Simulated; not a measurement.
Computed results, one entry a study.

```
! title: Ru-Os-Ru stack of (111) layers: Migdal–Eliashberg transition temperature
! method: DFT PBE, scalar-relativistic, plane waves, PAW; PAW set soft_1
! program: unnamed code
! settings of one run: cutoff 420 eV, 12×12×1 k-mesh, Methfessel-Paxton occupations, smearing width 0.2 eV, 24×24×1 scattering mesh, 3×3×1 q-mesh, PAW set soft 1
! cost: 9 runs, 19 min in all on 4 threads of Arm Neoverse V1, shared host (the runs of this entry)
! notes: In doubt: the program doubts the meshes or the phonons of the coupling sums (in some of the runs), which bears on λ, Tc and transport values. Values taken over the cell’s volume include its vacuum. The program’s warnings: symmetry narrowed by fft grid and vibrations at or below zero. No spin–orbit coupling, which matters for Os. The structure is a hand-built model. By the run’s own test λ is not converged in the fine mesh: it moves by 5 % between the two finest, and by up to 51 % in the other runs. The run’s transport test calls it not converged in the mesh. μ* is a typed number, phonons are harmonic, and spin fluctuations are left out; [rest of the remark cut]
! meshes: q 3×3×1, k 12×12×1, scattering 24×24×1
! coupling constant λ: 0.573
! log mean phonon energy ħω_log: 16.8 meV
! Allen–Dynes Tc at μ* = 0.1: 3.95 K
! Allen–Dynes Tc at μ* = 0.13: 2.68 K
! anisotropic Eliashberg Tc at μ* = 0.1: 4.05 K
! anisotropic Eliashberg Tc at μ* = 0.13: 2.74 K
CELL_PARAMETERS angstrom
2.68457 0.00000 0.00000
-1.34228 2.32491 0.00000
0.00000 0.00000 32.64907
ATOMIC_POSITIONS crystal
Ru 0.00000 0.00000 0.17088
Os 0.33333 0.66667 0.23622
Ru 0.66667 0.33333 0.30155
```

[Logs are printed without paths, hosts, clocks, repeated set-up lines and the standing remarks that a program may print on its own settings, such as how far it seeks lower states.]

[Hosts, paths, dates, database ids (printed as entryN), source tags and the programs' standing remarks are cut or masked in the printed files.]
